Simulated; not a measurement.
## GeCl2 (model cell, started as fluorite): following an unstable mode

Wanted: the energy along a soft mode of GeCl2 (model cell, started as fluorite) and the structure at the end.

Main program and level: unnamed code; DFT PBEsol, scalar-relativistic, plane waves, PAW.

The structure was built from a prototype and need not be the compound's stable phase.

### Step 1. The structure

It takes space group Fm-3m (No. 225, cubic). The conventional cell has a = 6.490 Å, b = 6.490 Å, c = 6.490 Å, α = 90.00°, β = 90.00°, γ = 90.00°. Nearest to Ge lie 8 Cl at 2.81 Å. Nearest to Cl lie 4 Ge at 2.81 Å. Farther neighbours and most contacts between anions are not listed.

### Step 2. The dispersion

The cell comes from relaxations at this level that are not shown. Stability and thermal properties need the whole zone. Linear response on a 4×4×4 q mesh gives force constants as far as a supercell of that size would, and the tensors from the zone-centre run are typed in so that the long-range dipole term is interpolated apart.

File input.yaml:

```yaml
crystal:
  lattice:
    - [0.0, 3.2449479433, 3.2449479433]
    - [3.2449479433, 0.0, 3.2449479433]
    - [3.2449479433, 3.2449479433, 0.0]
  atoms:
    - { symbol: Ge, position: [0.0, 0.0, 0.0] }
    - { symbol: Cl, position: [0.25, 0.25, 0.25] }
    - { symbol: Cl, position: [0.75, 0.75, 0.75] }
kpoints:
  mp_grid: { grid: [8, 8, 8] }
hamiltonian:
  xc: pbesol
scf:
  occupations: { method: fixed }
output:
  eigenvalues: true
phonons:
  method: dfpt
  qmesh: [4, 4, 4]
  temperatures: { t_max: 1000, t_step: 50 }
  qpath:
    path:
      - [[0.0, 0.0, 0.0], [0.5, 0.0, 0.5], [0.625, 0.25, 0.625]]
      - [[0.375, 0.375, 0.75], [0.0, 0.0, 0.0], [0.5, 0.5, 0.5], [0.5, 0.25, 0.75], [0.5, 0.0, 0.5]]
    npoints: 10
  non_analytic_term:
    high_frequency_dielectric_tensor: [[6.1697, 0.0, 0.0], [0.0, 6.1697, 0.0], [0.0, 0.0, 6.1697]]
    born_effective_charges:
      - { species: Ge, tensor: [[4.0617, 0.0, 0.0], [0.0, 4.0617, 0.0], [0.0, 0.0, 4.0617]] }
      - { species: Cl, tensor: [[-2.0309, 0.0, 0.0], [0.0, -2.0309, 0.0], [0.0, 0.0, -2.0309]] }
      - { species: Cl, tensor: [[-2.0309, 0.0, 0.0], [0.0, -2.0309, 0.0], [0.0, 0.0, -2.0309]] }
    source: "zone-centre run at this cell"
```

The run is started by

```
dft run input.yaml --threads 4 --pin off --max-ram 7168MiB --backend cpu --events-out ev --progress --plain --runs-dir out
```

Numbers of over 12 decimals in the logs are rounded to 6 here.

Log:

```text
Warning: phonons: the dynamical matrix that this run interpolates holds no multipole term above the dipole-dipole one, and a site of this crystal is no centre of inversion, so its interpolated transverse optical and acoustic branches and sound speeds can stay off near Gamma, and the density of states and the thermodynamics with them. What a run solves at a wave vector of phonons.qpoints, Gamma apart, where the deck admits one, is free of this, and under fd what a larger phonons.supercell samples
Engine: dft, aarch64-unknown-linux-gnu
Pseudopotentials: kind: paw
Pseudopotential: Ge, paw, valence charge 14, recommended cutoff 420 eV (normal), Ge.paw
Pseudopotential: Cl, paw, valence charge 7, recommended cutoff 420 eV (normal), Cl.paw
Functional definition: PBEsol
  exchange = pbesol_x
  correlation = pbesol_c
Crystal: 3 atoms, lattice volume = 68.337 Å³
Basis set: ecut = 420 eV, 1363 PW (Γ), exchange–correlation on 64×64×64 points (8 copies of the dense FFT grid, shifted against one another)
Bands: 18, of which v1, the nominal top of the filled ones, is band 14 counted from 1 (13 counted from 0)
Symmetry: 48 space group operations
k-points: 29 of 512
Non-local potential: Ge, projectors of the file, l = 0: 2, l = 1: 2, l = 2: 3, l = 3: 1
Non-local potential: Cl, projectors of the file, l = 0: 2, l = 1: 2, l = 2: 2
PAW form: soft (Blöchl's): semilocal exchange-correlation on the pseudo side does not see the compensation charge
PAW frozen core: Ge, regenerated for the run's functional, and the local potential with it (the file was generated under x = pbe(κ = 0.804, μ = 0.219515), c = pbe(β = 0.066725))
PAW frozen core: Cl, regenerated for the run's functional, and the local potential with it (the file was generated under x = pbe(κ = 0.804, μ = 0.219515), c = pbe(β = 0.066725))
PAW one-centre angular grid: Ge, 590 points (default); XC on 64 Gauss nodes
PAW one-centre angular grid: Cl, 110 points (default); XC on 64 Gauss nodes
Initial density: superposition of atomic densities (neutral atoms: chi_scale 0, normalization atom), corrected by the library's trained network
Initial wavefunctions: pseudopotential atomic-orbital guess
Functional: x = pbesol(κ = 0.804, μ = 0.123457), c = pbesol(β = 0.046)
SCF iter   1: F=—  HF=-6377.050437 eV  |F-HF|=—  |Δ(HF+E_count)|=         —  Δρ=4.15e-3  dr2=1.77e-2  ethr=1.77e-3  ⟨swp⟩=4.2  Hψ=2157  notcnv=0  defer=30
preconditioner: auto → none  [insulator: Δε(μ)=2.343 eV  Ē_g=17.037 eV  n_scr=14 (ndim 8)  ℏωp=23.8 eV  f_vac=0.084  ε∞_Penn≈2.9]
SCF iter   2: F=—  HF=-6377.044680 eV  |F-HF|=—  |Δ(HF+E_count)|=   5.76e-3  Δρ=1.39e-3  dr2=1.40e-3  ethr=6.32e-5  ⟨swp⟩=2.2  Hψ=1064  notcnv=0  defer=51
SCF iter   3: F=—  HF=-6377.044473 eV  |F-HF|=—  |Δ(HF+E_count)|=   2.06e-4  Δρ=6.43e-4  dr2=1.56e-4  ethr=4.99e-6  ⟨swp⟩=3.0  Hψ=992  notcnv=0  defer=52
SCF iter   4: F=—  HF=-6377.044615 eV  |F-HF|=—  |Δ(HF+E_count)|=   1.41e-4  Δρ=1.67e-4  dr2=1.13e-5  ethr=5.57e-7  ⟨swp⟩=2.2  Hψ=777  notcnv=0  defer=36
SCF iter   5: F=—  HF=-6377.044627 eV  |F-HF|=—  |Δ(HF+E_count)|=   1.19e-5  Δρ=1.99e-5  dr2=1.35e-7  ethr=4.03e-8  ⟨swp⟩=2.0  Hψ=911  notcnv=0  defer=22
SCF iter   6: F=—  HF=-6377.044625 eV  |F-HF|=—  |Δ(HF+E_count)|=   1.39e-6  Δρ=3.33e-6  dr2=5.13e-9  ethr=4.83e-10  ⟨swp⟩=2.1  Hψ=774  notcnv=0
SCF iter   7: F=—  HF=-6377.044625 eV  |F-HF|=—  |Δ(HF+E_count)|=   4.81e-8  Δρ=2.65e-7  dr2=6.11e-11  ethr=1.83e-11  ⟨swp⟩=2.1  Hψ=931  notcnv=0
SCF iter   8: F=-6377.044625 eV  HF=-6377.044625 eV  |F-HF|=3.64e-12  |Δ(HF+E_count)|=  6.67e-10  Δρ=2.87e-8  dr2=6.65e-13  ethr=1.00e-12  ⟨swp⟩=9.2  Hψ=3124  notcnv=0
SCF 1 converged in 8 iterations: F = -6377.044625 eV  dr2 = 6.65e-13
  Residual-converged pass: ⟨swp⟩=1.1  Hψ=641  notcnv=0  max |occ|·‖R‖ = 6.9e-9 eV (tolerance 1.0e-8 eV)  dr2=6.65e-13  dr2_onsite=9.24e-14  max |Δocc| = 0.0e0
  greatest PAW one-centre occupation: 0.998 electrons in one spin orbital (limit 2), on the Ge atom at site 0 (counted from 0), in its partial waves of l = 2
NSCF: frozen V_eff on 29 k-points
NSCF: frozen V_eff on 59 k-points
DFPT response loops at q = (0, 0, 0) (fractional): preconditioner auto → none (the input reference at scf.mixing.eps_inf says where Resta's filter doesn't serve); β = 0.50; Broyden in place of MSR1
NSCF: frozen V_eff on 576 k-points
DFPT response loops at q = (0, 0, 0.25) (fractional): preconditioner auto → Resta (q_TF=auto, 2.351 Å⁻¹)  ε∞=5.0 (no band partly filled); β = 1.00, the filter's whole step (`scf.mixing.beta` (0.50) is not read by the response loops at its default; to damp them type it under 1.00, their step now; it binds the ground state too); Broyden in place of MSR1
NSCF: frozen V_eff on 300 k-points
DFPT response loops at q = (0, 0, -0.5) (fractional): mixed as the last ones told, above
NSCF: frozen V_eff on 328 k-points
DFPT response loops at q = (0, 0.25, 0.25) (fractional): preconditioner auto → none (the input reference at scf.mixing.eps_inf says where Resta's filter doesn't serve); β = 0.50; Broyden in place of MSR1
NSCF: frozen V_eff on 1024 k-points
DFPT response loops at q = (0, 0.25, -0.5) (fractional): preconditioner auto → Resta (q_TF=auto, 2.351 Å⁻¹)  ε∞=5.0 (no band partly filled); β = 1.00, the filter's whole step (`scf.mixing.beta` (0.50) is not read by the response loops at its default; to damp them type it under 1.00, their step now; it binds the ground state too); Broyden in place of MSR1
NSCF: frozen V_eff on 576 k-points
DFPT response loops at q = (0, 0.25, -0.25) (fractional): mixed as the last ones told, above
NSCF: frozen V_eff on 190 k-points
DFPT response loops at q = (0, -0.5, -0.5) (fractional): mixed as the last ones told, above
NSCF: frozen V_eff on 328 k-points
DFPT response loops at q = (0.25, -0.5, -0.25) (fractional): mixed as the last ones told, above
SCF converged after 8 iterations
Free energy (F): -6377.044625 eV
Harris-Foulkes:  -6377.044625 eV  (|F-HF|=3.64e-12)
Internal energy: -6377.044625 eV  (E = F + TS)
E sigma→0 (E₀):  -6377.044625 eV
Fermi energy:    4.340526 eV
--- Per-component energies (eV) ---
  E_band       = -213.437679
  E_kinetic    = 428.962926
  E_local      = -3035.208397  (includes V_loc(G=0)·N_el)
  E_nonlocal   = 470.652644
  E_hartree    = 1259.978126
  E_xc         = -285.711164
  E_vxc        = -305.593107  (∫ρ·V_xc dr)
  E_paw        = -3254.170509  (= ΣΔE_a)
  E_vpaw       = -292.208457  (= ΣTr[D̂ρ^β])
  E_aug_tail   = 0.000428  (compensation charges beyond the density's cutoff)
  E_ewald      = -1962.623480
  E_core_change = 1.074800  (= ΣΔE_core)
  E_smearing   = -0.000000  (= −TS)
  E_closure    = 0.000000  (closes the sum)
  Σ components = -6377.044625   (vs F -6377.044625, Δ=0.00e0)
--- Band table (eV; the first three rows and the last of 29) ---
  k-point 0: bands = [... 10 lower, 1.4563, 2.7795, 2.7795, 2.7795, 7.0216, 7.0216, 7.0216, 12.2606]
  k-point 1: bands = [... 10 lower, 1.4375, 2.6941, 2.6941, 3.2715, 7.1423, 7.2034, 7.2034, 12.5207]
  k-point 2: bands = [... 10 lower, 1.4080, 2.4796, 2.4796, 3.9132, 7.6927, 7.6927, 7.7331, 13.1713]
  k-point 28: bands = [... 10 lower, 1.5718, 3.5171, 3.8201, 3.9084, 8.7548, 8.7548, 8.8533, 12.2713]
--- Phonons (Γ-DFPT): 2 representative perturbations + reference (Σ response iterations 7) ---
  ASR residual: 3.256e-5 → 0.000e0 eV/Å²; symmetrization residual: 2.572e-6 eV/Å²
  ASR residual per site (eV/Å²): 1.89e-5 3.26e-5 3.26e-5
  Γ frequencies (cm⁻¹): -57.92 -57.92 -57.92 0.00 0.00 0.00 197.67 197.67 197.67
--- Phonons (arbitrary-q DFPT): 8 irreducible q on the 4×4×4 mesh ---
  q = [0.0000, 0.0000, 0.0000] (star 1, of the zone-centre solve; hermiticity 1.94e-6, symmetrization 5.32e-12): -57.92 -57.92 -57.92 -0.00 0.00 0.00 197.67 197.67 197.67
  q = [0.0000, 0.0000, 0.2500] (star 8, 2 solved perturbations on 288 of 512 k-point pairs; hermiticity 7.99e-7, symmetrization 5.76e-12): -62.03 -62.03 70.59 70.59 79.02 172.61 184.74 184.74 209.42
  q = [0.0000, 0.0000, -0.5000] (star 4, 2 solved perturbations on 150 of 512 k-point pairs; hermiticity 3.78e-6, symmetrization 3.74e-6): -72.19 -72.19 87.67 112.24 112.24 162.66 164.90 164.90 187.15
  q = [0.0000, 0.2500, 0.2500] (star 6, 4 solved perturbations in 528 linear systems a pass and spin channel, the states on 164 of 512 k-point pairs; hermiticity 6.01e-7, symmetrization 7.70e-13): -78.61 -78.61 28.10 28.10 123.14 143.31 185.60 185.60 228.26
  q = [0.0000, 0.2500, -0.5000] (star 24, 4 solved perturbations in 1600 linear systems a pass and spin channel, the states on 512 of 512 k-point pairs; hermiticity 7.22e-7, symmetrization 9.62e-9): -76.22 -61.80 59.74 85.81 88.00 138.94 165.74 173.72 220.80
  q = [0.0000, 0.2500, -0.2500] (star 12, 4 solved perturbations in 904 linear systems a pass and spin channel, the states on 288 of 512 k-point pairs; hermiticity 1.45e-6, symmetrization 4.57e-12): -76.36 -64.39 47.07 106.29 126.93 133.96 153.04 182.15 213.28
  q = [0.0000, -0.5000, -0.5000] (star 3, 4 solved perturbations in 308 linear systems a pass and spin channel, the states on 95 of 512 k-point pairs; hermiticity 7.66e-7, symmetrization 2.10e-8): -78.33 -78.33 -61.04 44.55 44.55 166.22 167.35 167.35 233.70
  q = [0.2500, -0.5000, -0.2500] (star 6, 4 solved perturbations in 502 linear systems a pass and spin channel, the states on 164 of 512 k-point pairs; hermiticity 2.13e-6, symmetrization 1.59e-6): -73.39 -37.36 19.91 87.68 87.68 137.01 137.01 180.51 227.68
  sum rule: each row above includes the acoustic sum rule's correction from the zone centre's row sums; it moved no ω² by more than (0.50 cm⁻¹)²
  mesh force constants: q→R imaginary residual 9.32e-18; ASR residual 3.256e-5 → 0.000e0 eV/Å²; symmetrization residual 3.109e-15 eV/Å²
  interpolated dispersion: 63 rows × 9 modes
  density of states and harmonic sums: on the 20×20×20 q-mesh, interpolated from the force constants of a 4×4×4 supercell (with the dipole–dipole term of supplied tensors)
  largest difference from the sums on the solved wave vectors: F 1.41e-2 eV, S 1.89e-5 and C_V 4.75e-6 eV/K
  zero-point energy: 0.057841 eV/cell   skipped modes (ω ≤ 0): 534, of them read as no rigid motion or as one in doubt: 531 (2.054e0 modes/cell left out, lowest -82.60 cm⁻¹)   left out of the sums: 2.28e-1 of the cell's modes: C_V's classical limit lies that fraction below 3 k_B per atom; for a crystal, a wire or a layer, F and S can be off by more, and a phonons.interpolated_qmesh denser along its periods is the remedy for the sampling
```

The job ended after 2.1 min (4 threads of Arm Neoverse V2, shared host; peak memory 1.6 GiB).

Numbers from this step:

| Item | Value |
| --- | --- |
| gap on the k-mesh | 2.408 eV |
| volume per atom | 22.78 Å³ |
| sum-rule residual before enforcement | 3.26e-5 eV/Å² |
| lowest frequency on the path | -82.60 cm⁻¹ |
| point group | m-3m |
| highest frequency on the path or at a solved wavevector | 233.7 cm⁻¹ |
| highest optical mode at the zone centre (no LO-TO term) | 197.7 cm⁻¹ |
| lowest optical zone-centre mode | -57.92 cm⁻¹ |
| lowest mode on the q mesh (acoustic modes at Γ apart) | -78.61 cm⁻¹ |

Frequencies (cm⁻¹) solved at each irreducible wavevector; negative means imaginary. Frequencies by wavevector, by row:

| q in reciprocal lattice units | star | mode 1 | mode 2 | mode 3 | mode 4 | mode 5 | mode 6 | mode 7 | mode 8 | mode 9 |
| --- | --- | --- | --- | --- | --- | --- | --- | --- | --- | --- |
| 0 0 0 | 1 | -57.9 | -57.9 | -57.9 | 0 | 0 | 0 | 197.7 | 197.7 | 197.7 |
| 0 0 0.25 | 8 | -62 | -62 | 70.6 | 70.6 | 79 | 172.6 | 184.7 | 184.7 | 209.4 |
| 0 0 -0.5 | 4 | -72.2 | -72.2 | 87.7 | 112.2 | 112.2 | 162.7 | 164.9 | 164.9 | 187.2 |
| 0 0.25 0.25 | 6 | -78.6 | -78.6 | 28.1 | 28.1 | 123.1 | 143.3 | 185.6 | 185.6 | 228.3 |
| 0 0.25 -0.5 | 24 | -76.2 | -61.8 | 59.7 | 85.8 | 88 | 138.9 | 165.7 | 173.7 | 220.8 |
| 0 0.25 -0.25 | 12 | -76.4 | -64.4 | 47.1 | 106.3 | 126.9 | 134 | 153 | 182.2 | 213.3 |
| 0 -0.5 -0.5 | 3 | -78.3 | -78.3 | -61 | 44.5 | 44.5 | 166.2 | 167.3 | 167.3 | 233.7 |
| 0.25 -0.5 -0.25 | 6 | -73.4 | -37.4 | 19.9 | 87.7 | 87.7 | 137 | 137 | 180.5 | 227.7 |

Interpolated from a 4×4×4 q mesh, with the LO-TO term (at Γ the limit along the path; where Γ stands inside the path, tables give the limit on arrival). The phonon branches at the labelled points (cm⁻¹):

| point | branch 1 | branch 2 | branch 3 | branch 4 | branch 5 | branch 6 | branch 7 | branch 8 | branch 9 |
| --- | --- | --- | --- | --- | --- | --- | --- | --- | --- |
| Γ | -58 | -58 | 0 | 0 | 0 | 198 | 198 | 198 | 224 |
| halfway | -79 | -79 | 28 | 28 | 123 | 143 | 186 | 186 | 228 |
| X | -78 | -78 | -61 | 45 | 45 | 166 | 167 | 167 | 234 |
| halfway | -77 | -63 | -56 | 44 | 63 | 159 | 165 | 169 | 232 |
| U | -74 | -52 | 39 | 48 | 97 | 140 | 157 | 172 | 228 |
| jump to K | -74 | -52 | 39 | 48 | 97 | 140 | 157 | 172 | 228 |
| halfway | -75 | -56 | 34 | 101 | 103 | 154 | 172 | 190 | 209 |
| Γ | -58 | -58 | 0 | 0 | 0 | 198 | 198 | 198 | 224 |
| halfway | -62 | -62 | 71 | 71 | 79 | 173 | 185 | 185 | 209 |
| L | -72 | -72 | 88 | 112 | 112 | 163 | 165 | 165 | 187 |
| halfway | -72 | -59 | 67 | 88 | 111 | 140 | 151 | 177 | 215 |
| W | -73 | -37 | 20 | 88 | 88 | 137 | 137 | 180 | 228 |
| halfway | -76 | -51 | -43 | 36 | 78 | 151 | 158 | 174 | 231 |
| X | -78 | -78 | -61 | 45 | 45 | 166 | 167 | 167 | 234 |

The phonon branches as a text plot (rows in cm⁻¹):

```
    227 |*******************        ******              *********
    214 |                   ********      ***        ***
    201 |***                        ******   ***   **
    188 |  ******              ******    ****   ***
    174 |   *    ****  ******** ****        ****   *************
    161 |    **   *********    *             *********        ***
    148 |      * *      ** **** *                   *****   **
    135 |       *         ******                      *******
    122 |      **          **  *
    108 |    **              ****              *********
     95 |                ** *   *             **    ** *** **
     82 |   *    *      *        *          **  ***** *  *** *
     69 |              *   *      **       **        **       *
     56 |  *               ****           **           *       *
     43 |        **********    *    *    **             *   * ***
     29 | *    **               **   *   *               *  **
     16 |  ****          *        ****  *                 **
      3 |**                          ***
    -10 |                                                    *
    -23 |
    -36 |                                                ***
    -50 |           *  ****     ******   **             *   ***
    -63 |****        ***   *****  *******  ****    *****      ***
    -76 |    *************** *****             ******************
         Γ           X  U|K            Γ         L        W     X
```

Symmetry leaves 8 wavevectors to solve. The lowest mode among them, the acoustic zeros apart, lies at q = (0, 0.25, 0.25) and is imaginary, 78.6i cm⁻¹, so the energy falls along it. Between them the interpolated path dips to 83i cm⁻¹.

### Step 3. The mode frozen in, largest atomic shift 0 Å

The mode followed lies at q = (0, -0.5, -0.5) with frequency 78.3i cm⁻¹ and is 2-fold degenerate, one of the unstable modes though not the softest. At small amplitude the distorted cell has space group no. 59 by a symmetry search on the positions. The undistorted cell that holds it gives the zero of energy on the same k mesh.

System of this step: GeCl2 (model cell, started as fluorite). The structure is cubic, space group Fm-3m (No. 225). The conventional cell has a = 6.490 Å, b = 6.490 Å, c = 6.490 Å, α = 90.00°, β = 90.00°, γ = 90.00°. Nearest to Ge lie 8 Cl at 2.81 Å. Nearest to Cl lie 4 Ge at 2.81 Å. Farther neighbours and most contacts between anions are not listed.

File input.yaml:

```yaml
crystal:
  lattice:
    - [0.0, -3.2449479433, -3.2449479433]
    - [0.0, 3.2449479433, -3.2449479433]
    - [6.4898958866, 0.0, 0.0]
  atoms:
    - { symbol: Ge, position: [0.5, 0.5, 0.5] }
    - { symbol: Ge, position: [0.0, 0.0, 0.0] }
    - { symbol: Cl, position: [0.0, 0.5, 0.75] }
    - { symbol: Cl, position: [0.5, 0.0, 0.25] }
    - { symbol: Cl, position: [0.0, 0.5, 0.25] }
    - { symbol: Cl, position: [0.5, 0.0, 0.75] }
kpoints:
  mp_grid: { grid: [6, 6, 4] }
hamiltonian:
  xc: pbesol
scf:
  occupations: { method: gaussian, width: 0.02 }
output:
  forces: true
  stress: true
  eigenvalues: true
```

Log:

```text
[...]
Crystal: 6 atoms, lattice volume = 136.673 Å³
Basis set: ecut = 420 eV, 2701 PW (Γ), exchange–correlation on 64×64×90 points (8 copies of the dense FFT grid, shifted against one another)
Bands: 34, of which v1, the nominal top of the filled ones, is band 28 counted from 1 (27 counted from 0)
Symmetry: 32 space group operations
[...]
k-points: 30 of 144
[...]
k-point 0: bands = [... 24 lower, 2.9595, 3.6861, 3.6861, 4.0560, 7.0216, 7.0216, 7.0216, 7.2044, ... 2 higher]
  k-point 1: bands = [... 24 lower, 3.0069, 3.5726, 3.5726, 3.5846, 6.8453, 7.0001, 7.4238, 7.4238, ... 2 higher]
  k-point 2: bands = [... 24 lower, 3.2936, 3.2936, 3.2936, 3.2936, 6.7488, 6.7488, 8.3735, 8.3735, ... 2 higher]
  k-point 29: bands = [... 24 lower, 3.8203, 3.8203, 3.9086, 3.9086, 8.7548, 8.7548, 8.7548, 8.7548, ... 2 higher]
[key lines of the parts left out:]
SCF converged after 7 iterations
Free energy (F): -12754.088857 eV
Fermi energy:    5.544773 eV
P = ⅓ Tr σ = -0.0070 GPa (-0.070 kbar)
```

Elapsed: 1.6 s, on 4 threads; peak memory 0.47 GiB.

Numbers from this step:

```yaml
pressure: -0.007050 GPa
energy_from_the_undistorted_cell: 0 meV/atom
```

At this level the gap is 2.41 eV on the k-mesh of the self-consistent run, which can miss the band edges.

### Step 4. The mode frozen in, largest atomic shift 0.32 Å

The atoms are moved along the unstable eigenvector, the largest shift by 0.32 Å, with the cell fixed.

input.yaml, the sections that differ from step 3:

```yaml
crystal:
  lattice:
    - [0.0, -3.2449479433, -3.2449479433]
    - [0.0, 3.2449479433, -3.2449479433]
    - [6.4898958866, 0.0, 0.0]
  atoms:
    - { symbol: Ge, position: [0.4302687828, 0.5, 0.5] }
    - { symbol: Ge, position: [0.0697312172, 0.0, 0.0] }
    - { symbol: Cl, position: [0.0138791402, 0.5, 0.75] }
    - { symbol: Cl, position: [0.4861208598, 0.0, 0.25] }
    - { symbol: Cl, position: [0.0138791402, 0.5, 0.25] }
    - { symbol: Cl, position: [0.4861208598, 0.0, 0.75] }
# kpoints, hamiltonian, scf, output: as in step 3
```

Log:

```text
[...]
Crystal: 6 atoms, lattice volume = 136.673 Å³
Basis set: ecut = 420 eV, 2701 PW (Γ), exchange–correlation on 64×64×90 points (8 copies of the dense FFT grid, shifted against one another)
Bands: 34, of which v1, the nominal top of the filled ones, is band 28 counted from 1 (27 counted from 0)
Symmetry: 8 space group operations
[...]
k-points: 48 of 144
[...]
k-point 0: bands = [... 24 lower, 3.2440, 3.6491, 3.6576, 3.8851, 6.7888, 7.3134, 7.4775, 7.7020, ... 1 higher]
  k-point 1: bands = [... 24 lower, 3.1950, 3.4349, 3.5073, 3.5470, 7.2258, 7.2945, 7.4544, 7.7593, ... 1 higher]
  k-point 2: bands = [... 24 lower, 3.1588, 3.1588, 3.2974, 3.2974, 7.1989, 7.1989, 8.2606, 8.2606, ... 1 higher]
  k-point 47: bands = [... 24 lower, 3.7476, 3.7476, 3.8178, 3.8178, 8.4693, 8.4693, 9.2365, 9.2365, ... 1 higher]
[key lines of the parts left out:]
SCF converged after 7 iterations
Free energy (F): -12754.181587 eV
Fermi energy:    5.576512 eV
P = ⅓ Tr σ = 1.9583 GPa (19.583 kbar)
```

It took 2.6 s on 4 threads; peak memory 0.53 GiB.

Numbers from this step:

```yaml
pressure: 1.958 GPa
gap_on_the_k_mesh: 2.398 eV
energy_from_the_undistorted_cell: -15.46 meV/atom
```

The energy, extrapolated to zero smearing, is -15.46 meV/atom against the undistorted cell.

The run ends at a pressure of 1.96 GPa, with forces up to 0.17 eV/Å.

[end of part 1 of 3]

[Logs are printed without paths, hosts, clocks, repeated set-up lines and the standing remarks that a program may print on its own settings, such as how far it seeks lower states.]

[Hosts, paths, dates, database ids (printed as entryN), source tags and the programs' standing remarks are cut or masked in the printed files.]
